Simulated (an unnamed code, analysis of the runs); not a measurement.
# Scatterers in a linear Na chain, part 4 of 5

Which defect blocks the current most, and in which spin?

unnamed code; DFT LDA, plane waves, PAW; relaxation of a chain's period (the session's first sound run).

So far, conductance of the junction (G₀): step 5 (the open system, 13 atoms, spin collinear, start atoms) 0.781. Also absolute moment (μB): step 4 (relaxation of the scattering region, 13 atoms, spin …) 1.42; step 5 1.42.

### Step 7. Relaxation of the scattering region, 12 atoms, spin none, start network

This step: DFT LDA, plane waves, PAW; relaxation of a junction in a chain, ends held (unnamed code).

System of this step: linear Na chain, one Na replaced by Al. The cell holds 12 atoms: 11 Na and 1 Al. Its edges and angles: a = 7.500 Å, b = 7.500 Å, c = 38.307 Å, α = 90.0°, β = 90.0°, γ = 90.0°. Regions: held atoms, 7 atoms (7 Na); free atoms, 5 atoms (4 Na and 1 Al). Vacuum lies along a and b. The structure's axis is c.

5 atoms at the defect are free to relax, while 7 stay where the perfect chain has them, so that the ends still repeat as a lead.

Contents of input.yaml:

```yaml
crystal:
  lattice:
    - [7.5, 0.0, 0.0]
    - [0.0, 7.5, 0.0]
    - [0.0, 0.0, 38.3068366563]
  atoms:
    - { symbol: Na, position: [0.5, 0.5, 0.0] }
    - { symbol: Na, position: [0.5, 0.5, 0.085095421] }
    - { symbol: Na, position: [0.5, 0.5, 0.170190842] }
    - { symbol: Na, position: [0.5, 0.5, 0.255286263] }
    - { symbol: Na, position: [0.5, 0.5, 0.340381684] }
    - { symbol: Na, position: [0.5, 0.5, 0.425477104] }
    - { symbol: Al, position: [0.5, 0.5, 0.5] }
    - { symbol: Na, position: [0.5, 0.5, 0.574522896] }
    - { symbol: Na, position: [0.5, 0.5, 0.659618316] }
    - { symbol: Na, position: [0.5, 0.5, 0.744713737] }
    - { symbol: Na, position: [0.5, 0.5, 0.829809158] }
    - { symbol: Na, position: [0.5, 0.5, 0.914904579] }
kpoints:
  mp_grid: { grid: [1, 1, 2] }
scf:
  occupations: { method: fermi_dirac, width: 0.05 }
hamiltonian:
  xc: lda
relax:
  constraints: [{ sites: [0, 1, 2, 3, 9, 10, 11] }]
  f_tol: 0.03
  max_steps: 40
```

Run with:

```
$ dft run input.yaml --threads 4 --pin off --max-ram 8192MiB --backend cpu --events-out ev --progress --plain --runs-dir out
```

Numbers of over 12 decimals in the logs are rounded to 6 here.

The program printed:

```text
[...]
Crystal: 12 atoms, lattice volume = 2154.760 Å³
Basis set: ecut = 420 eV, 42153 PW (Γ)
Bands: 63, of which v1, the nominal top of the filled ones, is band 51 counted from 1 (50 counted from 0)
Symmetry: 16 space group operations
[...]
k-points: 2
[...]
SCF iter   1: F=—  HF=-16636.799755 eV  |F-HF|=—  |Δ(HF+E_count)|=         —  Δρ=3.11e-3  dr2=2.47e0  ethr=1.77e-3  ⟨swp⟩=11.5  Hψ=540  notcnv=0
[...]
SCF iter  12: F=-16636.563935 eV  HF=-16636.563937 eV  |F-HF|=1.11e-6  |Δ(HF+E_count)|=   9.05e-7  Δρ=1.31e-6  dr2=1.18e-6  ethr=2.21e-8  ⟨swp⟩=4.0  Hψ=256  notcnv=0
SCF 1 converged in 12 iterations: F = -16636.563935 eV  dr2 = 1.18e-6
[...]
relax step   1: F+E_penalty+E_count = -16636.56393542 eV  Δ(F+E_penalty+E_count) = +0.000e0 eV  max|allowed force component| = 3.425e-1 eV/Å  Δτ_max = 0.0000 Å  (12 SCF iters, dr2 threshold 2.25e-5 eV, accepted)
[...]
SCF iter   5: F=-16636.598229 eV  HF=-16636.598231 eV  |F-HF|=1.91e-6  |Δ(HF+E_count)|=   1.04e-6  Δρ=7.84e-6  dr2=2.35e-6  ethr=7.19e-9  ⟨swp⟩=2.5  Hψ=366  notcnv=0
SCF 2 converged in 5 iterations: F = -16636.598229 eV  dr2 = 2.35e-6
[...]
relax step   2: F+E_penalty+E_count = -16636.59822902 eV  Δ(F+E_penalty+E_count) = -3.429e-2 eV  max|allowed force component| = 2.160e-1 eV/Å  Δτ_max = 0.0550 Å  (5 SCF iters, dr2 threshold 7.33e-6 eV, accepted)
[...]
SCF iter   6: F=-16636.626345 eV  HF=-16636.626346 eV  |F-HF|=3.99e-7  |Δ(HF+E_count)|=   1.21e-6  Δρ=2.81e-6  dr2=7.97e-7  ethr=2.86e-9  ⟨swp⟩=4.0  Hψ=438  notcnv=0
SCF 3 converged in 6 iterations: F = -16636.626345 eV  dr2 = 7.97e-7
relax step   3: F+E_penalty+E_count = -16636.62634524 eV  Δ(F+E_penalty+E_count) = -2.812e-2 eV  max|allowed force component| = 2.087e-2 eV/Å  Δτ_max = 0.1185 Å  (6 SCF iters, dr2 threshold 2.92e-6 eV, accepted)
[...]
SCF iter   3: F=-16636.626346 eV  HF=-16636.626346 eV  |F-HF|=3.70e-8  |Δ(HF+E_count)|=   2.14e-8  Δρ=1.42e-6  dr2=4.04e-8  ethr=9.80e-11  ⟨swp⟩=5.0  Hψ=357  notcnv=0
SCF 4 converged in 3 iterations: F = -16636.626346 eV  dr2 = 4.04e-8
[...]
relax step   4: F+E_penalty+E_count = -16636.62634571 eV  Δ(F+E_penalty+E_count) = -4.651e-7 eV  max|allowed force component| = 2.086e-2 eV/Å  Δτ_max = 0.0000 Å  (3 SCF iters, accepted)
SCF converged after 3 iterations
Free energy (F): -16636.626346 eV
[...]
Internal energy: -16636.521251 eV  (E = F + TS)
E sigma→0 (E₀):  -16636.573798 eV
Entropy (-TS):   -0.105095 eV (-8.758 meV/atom)
Fermi energy:    -2.189813 eV
[...]
--- Forces (eV/Å), atoms counted from 1 ---
  atom   1  Na    -0.00000000    -0.00000000     0.00000000
  atom   2  Na     0.00000000     0.00000000     0.00474581
  atom   3  Na    -0.00000000     0.00000000    -0.01146342
  atom   4  Na     0.00000000     0.00000000    -0.04862154
  atom   5  Na     0.00000000     0.00000000    -0.02086118
  atom   6  Na     0.00000000    -0.00000000     0.00883912
  atom   7  Al    -0.00000000    -0.00000000     0.00000000
  atom   8  Na    -0.00000000    -0.00000000    -0.00883912
  atom   9  Na     0.00000000     0.00000000     0.02086118
  atom  10  Na     0.00000000     0.00000000     0.04862154
  atom  11  Na    -0.00000000     0.00000000     0.01146342
  atom  12  Na     0.00000000     0.00000000    -0.00474581
  max |Σ_I F_I| component: 2.69e-24 eV/Å
--- Relaxed structure (4 steps of the walk, 4 accepted, 0 SCFs on fresh bases) ---
  F+E_penalty+E_count = -16636.62634571 eV   max|allowed force component| = 2.086e-2 eV/Å
  atoms:
    - { symbol: Na, position: [0.5, 0.5, 0.0] }
    - { symbol: Na, position: [0.5, 0.5, 0.085095421] }
    - { symbol: Na, position: [0.5, 0.5, 0.170190842] }
    - { symbol: Na, position: [0.5, 0.5, 0.255286263] }
    - { symbol: Na, position: [0.5, 0.5, 0.337606] }
    - { symbol: Na, position: [0.5, 0.5, 0.420948] }
    - { symbol: Al, position: [0.5, 0.5, 0.500000] }
    - { symbol: Na, position: [0.5, 0.5, 0.579052] }
    - { symbol: Na, position: [0.5, 0.5, 0.662394] }
    - { symbol: Na, position: [0.5, 0.5, 0.744713737] }
    - { symbol: Na, position: [0.5, 0.5, 0.829809] }
    - { symbol: Na, position: [0.5, 0.5, 0.914904579] }
```

Run time: 12 s. Hardware: 4 threads of Arm Neoverse V1, shared host; peak memory 1.6 GiB; 47 s of CPU time.

The steps of the relaxation:

| step | energy less that of the first step (eV) | largest force component (eV/Å) |
| --- | --- | --- |
| 1 | 0.0000 | 0.3425 |
| 2 | -0.0343 | 0.2160 |
| 3 | -0.0624 | 0.0209 |
| 4 | -0.0624 | 0.0209 |

Forces are held to the 16 operations that the run works with; a distortion that breaks them can't arise in this run.

The atoms that moved most (Å):

| atom | dx | dy | dz | length |
| --- | --- | --- | --- | --- |
| Na6 | 0.000 | 0.000 | -0.174 | 0.174 |
| Na8 | 0.000 | 0.000 | 0.174 | 0.174 |
| Na5 | 0.000 | 0.000 | -0.106 | 0.106 |
| Na9 | 0.000 | 0.000 | 0.106 | 0.106 |

Numbers from this step:

```
energy at zero smearing : -16636.5738 eV
```

The largest force component on a free atom ends at 0.021 eV/Å, under the limit of 0.03. Al ends nearest to Na at 3.03 Å and Na at 3.03 Å.

### Step 8. Transmission between the leads, 12 atoms, spin none, start network

This step: DFT LDA, plane waves, PAW; transmission of a junction in a chain (unnamed code).

The transmission is computed for this geometry, without spin, unlike the transmission run before.

Contents of input.yaml:

```yaml
crystal:
  lattice:
    - [7.5, 0.0, 0.0]
    - [0.0, 7.5, 0.0]
    - [0.0, 0.0, 38.3068366563]
  atoms:
    - { symbol: Na, position: [0.5, 0.5, 0.0] }
    - { symbol: Na, position: [0.5, 0.5, 0.085095421] }
    - { symbol: Na, position: [0.5, 0.5, 0.170190842] }
    - { symbol: Na, position: [0.5, 0.5, 0.255286263] }
    - { symbol: Na, position: [0.5, 0.5, 0.3376058898] }
    - { symbol: Na, position: [0.5, 0.5, 0.420947662] }
    - { symbol: Al, position: [0.5, 0.5, 0.5] }
    - { symbol: Na, position: [0.5, 0.5, 0.579052338] }
    - { symbol: Na, position: [0.5, 0.5, 0.6623941102] }
    - { symbol: Na, position: [0.5, 0.5, 0.744713737] }
    - { symbol: Na, position: [0.5, 0.5, 0.829809158] }
    - { symbol: Na, position: [0.5, 0.5, 0.914904579] }
kpoints:
  mp_grid: { grid: [1, 1, 4] }
scf:
  occupations: { method: fermi_dirac, width: 0.05 }
hamiltonian:
  xc: lda
output:
  transmission:
    e_range: [-2, 2]
    de: 0.035
    kmesh: [1, 1]
    reduced_basis: true
    leads: [[11, 0]]
  dos: { projected: true, e_range: [-4, 3] }
  write_potential: true
  write_density: true
  volumetric_format: npy
```

The program printed:

```text
[...]
Crystal: 12 atoms, lattice volume = 2154.760 Å³
Basis set: ecut = 420 eV, 42153 PW (Γ)
Bands: 63, of which v1, the nominal top of the filled ones, is band 51 counted from 1 (50 counted from 0)
Symmetry: 16 space group operations
[...]
k-points: 3 of 4
[...]
SCF iter   1: F=—  HF=-16636.848282 eV  |F-HF|=—  |Δ(HF+E_count)|=         —  Δρ=3.00e-3  dr2=2.49e0  ethr=1.77e-3  ⟨swp⟩=13.7  Hψ=800  notcnv=0  defer=2
[...]
SCF iter  13: F=-16636.632190 eV  HF=-16636.632190 eV  |F-HF|=3.26e-9  |Δ(HF+E_count)|=   5.46e-9  Δρ=1.63e-7  dr2=4.08e-9  ethr=4.30e-11  ⟨swp⟩=1.0  Hψ=525  notcnv=0
SCF 1 converged in 13 iterations: F = -16636.632190 eV  dr2 = 4.08e-9
[...]
transmission: 49 of 294 steps passed
transmission: 98 of 294 steps passed
[...]
transmission: 294 of 294 steps passed
SCF converged after 13 iterations
Free energy (F): -16636.632190 eV
[...]
Internal energy: -16636.538993 eV  (E = F + TS)
E sigma→0 (E₀):  -16636.585592 eV
Entropy (-TS):   -0.093198 eV (-7.766 meV/atom)
Fermi energy:    -2.200336 eV
[...]
--- Band table (eV) ---
  k-point 0: bands = [... 47 lower, -2.9288, -2.8787, -2.5091, -2.4124, -2.0611, -2.0611, -1.8829, -1.7351, ... 8 higher]
  k-point 1: bands = [... 47 lower, -2.9773, -2.8164, -2.5934, -2.3164, -2.0611, -2.0611, -1.9940, -1.6172, ... 8 higher]
  k-point 2: bands = [... 47 lower, -3.0167, -2.7499, -2.6720, -2.2133, -2.1065, -2.0611, -2.0611, -1.4997, ... 8 higher]
--- Transmission ---
  basis      : 497 plane waves across, 49 finite elements along
  points     : 1, standing for a mesh of 1 x 1
[...]
filled         : 9.0 meV under the level at which it is neutral
    channels       : 1.000000e0 a spin
[...]
junction   : crystal 0 to crystal 0, 1.63 to 36.68 Å
    transmission   : 7.595878e-1 a spin
    error estimate : 2.149177e-4 a spin from the reduction of the transverse basis, at the most 1.694826e-3 at -0.880000 eV
    conductance    : 1.0432e14 S/m² at 300 K (1.0430e14 on every other energy)
[...]
resistance     : 2.3261e-3 Ω µm² beyond half of each lead's own
```

Elapsed: 25 s, on 4 threads; peak memory 2.2 GiB.

Numbers from this step:

```
energy at zero smearing                                      : -16636.5856 eV
transmission at the energy nearest the Fermi level, one spin : 0.7596
step of the lead's Hamiltonian                               : 50.9 meV
conductance of the junction                                  : 0.7573 G₀
```

Transmission, one spin against energy, zero at the Fermi level:

| energy (eV) | transmission, one spin |
| --- | --- |
| -2.000 | 0 |
| -1.790 | 0 |
| -1.615 | 0 |
| -1.405 | 0 |
| -1.195 | 0 |
| -0.985 | 0 |
| -0.810 | 0.743 |
| -0.705 | 0.780 |
| -0.600 | 0.761 |
| -0.390 | 0.708 |
| -0.215 | 0.739 |
| -0.005 | 0.760 |
| 0.205 | 0.715 |
| 0.415 | 0.661 |
| 0.590 | 0.633 |
| 0.800 | 0.609 |
| 1.010 | 0.582 |
| 1.185 | 0.560 |
| 1.395 | 0.542 |
| 1.605 | 0.535 |
| 1.815 | 0.531 |

Table of open channels of the lead, one spin by energy, zero at the Fermi level:

| energy (eV) | open channels of the lead, one spin |
| --- | --- |
| -0.985 | 0 |
| -0.810 | 1 |
| -0.600 | 1 |
| -0.390 | 1 |
| -0.215 | 1 |
| -0.005 | 1 |
| 0.205 | 1 |
| 0.415 | 1 |
| 0.590 | 1 |
| 0.800 | 1 |
| 1.010 | 1 |
| 1.185 | 1 |
| 1.395 | 1 |
| 1.605 | 1 |
| 1.815 | 1 |

Projected DOS an atom over height of the atomic layer and energy from the Fermi level. Layers: Na Na Na Na Na Na Al Na Na Na Na Na (hydrogen named only where alone); broadened by a Gaussian of 0.15 eV, since few k-points sample the long cell.

Values in states/eV, 22 rows by 12 columns, each cell a mean:
```
0.5 0.4 0.2 0.1 0.3 0.5 0.3 0.5 0.3 0.1 0.2 0.4
0.2 0.4 0.5 0.2 0.1 0.4 0.3 0.4 0.1 0.2 0.5 0.4
0.2 0.4 0.6 0.4 0.1 0.4 0.3 0.4 0.1 0.4 0.6 0.4
0.7 0.3 0.4 0.6 0.2 0.4 0.5 0.4 0.2 0.6 0.4 0.3
0.4 0.5 0.3 0.6 0.3 0.4 3.7 0.4 0.3 0.6 0.3 0.5
0.4 0.6 0.4 0.6 0.5 0.4 9.8 0.4 0.5 0.6 0.4 0.6
0.7 0.5 0.8 0.4 0.8 0.3 3.4 0.3 0.8 0.4 0.8 0.5
0.6 0.9 0.7 0.6 1.0 0.3 0.6 0.3 1.0 0.6 0.7 0.9
1.2 1.1 1.0 1.3 1.1 0.3 0.7 0.3 1.1 1.3 1.0 1.1
1.1 1.1 1.2 1.2 0.9 0.6 1.2 0.6 0.9 1.2 1.2 1.1
0.3 0.3 0.3 0.3 0.5 0.9 1.8 0.9 0.5 0.3 0.3 0.3
0.0 0.0 0.0 0.0 0.1 0.2 0.4 0.2 0.1 0.0 0.0 0.0
0.0 0.0 0.0 0.0 0.0 0.0 0.0 0.0 0.0 0.0 0.0 0.0
0.0 0.0 0.0 0.0 0.0 0.0 0.0 0.0 0.0 0.0 0.0 0.0
0.0 0.0 0.0 0.0 0.0 0.0 0.0 0.0 0.0 0.0 0.0 0.0
0.0 0.0 0.0 0.0 0.0 0.0 0.0 0.0 0.0 0.0 0.0 0.0
0.0 0.0 0.0 0.0 0.0 0.0 0.0 0.0 0.0 0.0 0.0 0.0
0.0 0.0 0.0 0.0 0.0 0.0 0.0 0.0 0.0 0.0 0.0 0.0
0.0 0.0 0.0 0.0 0.0 0.0 0.0 0.0 0.0 0.0 0.0 0.0
0.0 0.0 0.0 0.0 0.0 0.0 0.0 0.0 0.0 0.0 0.0 0.0
0.0 0.0 0.0 0.0 0.0 0.0 0.0 0.0 0.0 0.0 0.0 0.0
0.0 0.0 0.0 0.0 0.0 0.0 0.0 0.0 0.0 0.0 0.0 0.0
```
Columns: height of the atomic layer (Å) from 0 to 35.0; rows upwards: energy from the Fermi level (eV) from -3.98 to 1.47.

The conductance is 0.757 G₀, with 1 channel a spin open in the lead. The lead's Hamiltonian steps by 50.9 meV, which the program calls too much for a lead.

### Step 9. Landauer integrals, 12 atoms

This step: Landauer integrals over the computed T(E), interpolated linearly between its energies (analysis of the runs above).

This step gave:

```yaml
conductance_at_300_k_interpolated_from_t_e: 0.7572 G₀
thermopower_at_300_k: 0.8103 μV/K
lorenz_number_over_l0: 0.9922
```

T(E) held rigid; rough near sharp steps of T(E). Conductance at 300 K against shift of the leads' level:

shift of the leads' level (eV), log10 conductance at 300 K (G₀) and a bar from the least value:
```
    -1.00       -1.9 
    -0.95       -1.1 #############
    -0.85       -0.2 ############################
    -0.80       -0.1 ##############################
    -0.70       -0.1 ##############################
    -0.65       -0.1 ##############################
    -0.55       -0.1 ##############################
    -0.50       -0.1 ##############################
    -0.45       -0.1 #############################
    -0.35       -0.1 #############################
    -0.30       -0.1 #############################
    -0.20       -0.1 ##############################
    -0.15       -0.1 ##############################
    -0.05       -0.1 ##############################
     0.00       -0.1 ##############################
     0.05       -0.1 ##############################
     0.15       -0.1 ##############################
     0.20       -0.1 #############################
     0.30       -0.2 #############################
     0.35       -0.2 #############################
     0.45       -0.2 #############################
     0.50       -0.2 #############################
     0.60       -0.2 #############################
     0.65       -0.2 ############################
     0.70       -0.2 ############################
     0.80       -0.2 ############################
     0.85       -0.2 ############################
     0.95       -0.2 ############################
     1.00       -0.2 ############################
     1.10       -0.2 ############################
     1.15       -0.2 ############################
     1.20       -0.3 ############################
     1.30       -0.3 ###########################
     1.35       -0.3 ###########################
     1.45       -0.3 ###########################
     1.50       -0.3 ###########################
     1.60       -0.3 ###########################
     1.65       -0.3 ###########################
```

T(E) held rigid; rough near sharp steps of T(E). The thermopower at 300 K by shift of the leads' level:

| shift of the leads' level (eV) | thermopower at 300 K (μV/K) |
| --- | --- |
| -1.00 | -422 |
| -0.95 | -263 |
| -0.85 | -48.8 |
| -0.80 | -15.7 |
| -0.70 | -1.06 |
| -0.65 | 1.35 |
| -0.55 | 3.19 |
| -0.50 | 2.69 |
| -0.45 | 1.57 |
| -0.35 | -0.962 |
| -0.30 | -1.77 |
| -0.20 | -1.97 |
| -0.15 | -1.50 |
| -0.05 | 0.00663 |
| 0.00 | 0.810 |
| 0.05 | 1.54 |
| 0.15 | 2.55 |
| 0.20 | 2.80 |
| 0.30 | 2.80 |
| 0.35 | 2.61 |
| 0.45 | 2.09 |
| 0.50 | 1.83 |
| 0.60 | 1.45 |
| 0.65 | 1.36 |
| 0.70 | 1.33 |
| 0.80 | 1.40 |
| 0.85 | 1.48 |
| 0.95 | 1.63 |
| 1.00 | 1.67 |
| 1.10 | 1.64 |
| 1.15 | 1.56 |
| 1.20 | 1.44 |
| 1.30 | 1.12 |
| 1.35 | 0.931 |
| 1.45 | 0.574 |
| 1.50 | 0.426 |
| 1.60 | 0.233 |
| 1.65 | 0.200 |

The two levels move by half the bias each and T(E) is held rigid. Table of current from the zero-bias T(E) by bias:

| bias (V) | current from the zero-bias T(E) (μA) |
| --- | --- |
| 0.000 | 0 |
| 0.100 | 5.86 |
| 0.200 | 11.7 |
| 0.300 | 17.5 |
| 0.400 | 23.2 |
| 0.500 | 28.8 |
| 0.600 | 34.3 |
| 0.700 | 39.7 |
| 0.800 | 45.0 |
| 0.900 | 50.4 |
| 1.000 | 55.7 |
| 1.100 | 61.0 |
| 1.200 | 66.4 |
| 1.300 | 71.8 |
| 1.400 | 77.2 |
| 1.500 | 82.6 |
| 1.600 | 87.8 |
| 1.700 | 92.8 |
| 1.800 | 96.9 |
| 1.900 | 99.9 |
| 2.000 | 102 |

The thermopower is 0.810 μV/K. The Lorenz ratio is 0.99, where the Wiedemann-Franz law gives 1. Moving the level by up to 0.1 eV either way gives -0.80 to 2.1 μV/K.

[end of part 4 of 5]

[Logs are printed without paths, hosts, clocks, repeated set-up lines and the standing remarks that a program may print on its own settings, such as how far it seeks lower states.]

[Hosts, paths, dates, database ids (printed as entryN), source tags and the programs' standing remarks are cut or masked in the printed files.]
